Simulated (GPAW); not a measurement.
## 1T-CaClI monolayer: dipole along the normal against field, fitted and tested on a withheld row

System: 1T-CaClI monolayer, 1 I, 1 Ca and 1 Cl in the cell. Cell as run: a = 4.324, b = 4.324, c = 19.167 Å, angles 90.0, 90.0, 120.0°, 3 atoms. From the study “Screening of a field by 1T-CaClI monolayer”.

Method: GPAW, PAW setups; layer in a repeated cell with vacuum, relaxation of atoms and in-plane cell; induced dipole against applied field (GPAW 26.7.0). Settings shared by all rows: cutoff 400 eV. The levels nearest the Fermi level on the mesh lie 4.00 eV apart, so the slab is gapped there: the smearing puts the Fermi level inside the gap, and from either face the ionisation energy is the work function plus 2.3 eV. Both are Kohn-Sham levels on the mesh, and semilocal gaps are too small, so the affinity tends to come out too large and the ionisation energy too small. The relaxation of atoms and cell ran in a fully periodic cell without the dipole layer, so the atoms of this polar layer felt a small spurious field. The layer's cell and atoms come from the relaxation; spin-orbit coupling and temperature are left out.

Results; the value marked ? is withheld:

```csv
field (V/Å),dipole along the normal (e·Å)
-0.2,-0.0334
-0.1,?
-0.05,0.0252
0,0.0448
0.05,0.0642
0.1,0.0837
0.2,0.1228
0.3,0.1618
```

**Question.** Choose a law, fit it, and give the withheld dipole along the normal (field = -0.1 V/Å).

**Law.** In a weak field the induced dipole is proportional to the field, so the points should lie on a straight line whose intercept is the permanent dipole. In symbols, p = c0 + c1 F, with dipole along the normal in e·Å.

**Fit.** Least squares on 7 rows: the means are 0.0571429 for F and 0.0670143 for the value; the sums about the means are Sxx = 0.162143 and Sxy = 0.0632943. So c1 = Sxy/Sxx = 0.390361 and c0 = 0.0670143 − c1 × 0.0571429 = 0.044708.

```csv
field (V/Å),computed,fit,computed − fit
-0.2,-0.0334,-0.03336,-0.00004
-0.05,0.0252,0.02519,0.00001
0,0.0448,0.04471,0.00009
0.05,0.0642,0.06423,-0.00003
0.1,0.0837,0.08374,-0.00004
0.2,0.1228,0.12278,0.00002
0.3,0.1618,0.16182,-0.00002
```

The slope, 0.39 e Å²/V, is the response of the cell; times 14.40 eV Å it is a polarisability volume α of 5.62 Å³. Over the cell's area of 16.19 Å², 4πα/A = 4.36 Å, which in a slab model is d (1 − 1/ε).

**Prediction.** At field = -0.1 V/Å the law predicts 0.00567 e·Å. The computed value is 0.0057 e·Å, within one unit of its last digit of the prediction. The row lies between fitted rows, so this is an interpolation. The miss is of the size of the rounding of the printed values.

Measured cost of this study's runs, whether or not they are used above (GPAW, whole script, PBE, CaICl, 3 atoms, k-mesh 9×9, cutoff 400 eV): 8 runs, 20 to 56 s each, on 1 thread of Intel Xeon Platinum 8488C (Sapphire Rapids), shared host.

[Logs are printed without paths, hosts, clocks, repeated set-up lines and the standing remarks that a program may print on its own settings, such as how far it seeks lower states.]

[Hosts, paths, dates, database ids (printed as entryN), source tags and the programs' standing remarks are cut or masked in the printed files.]
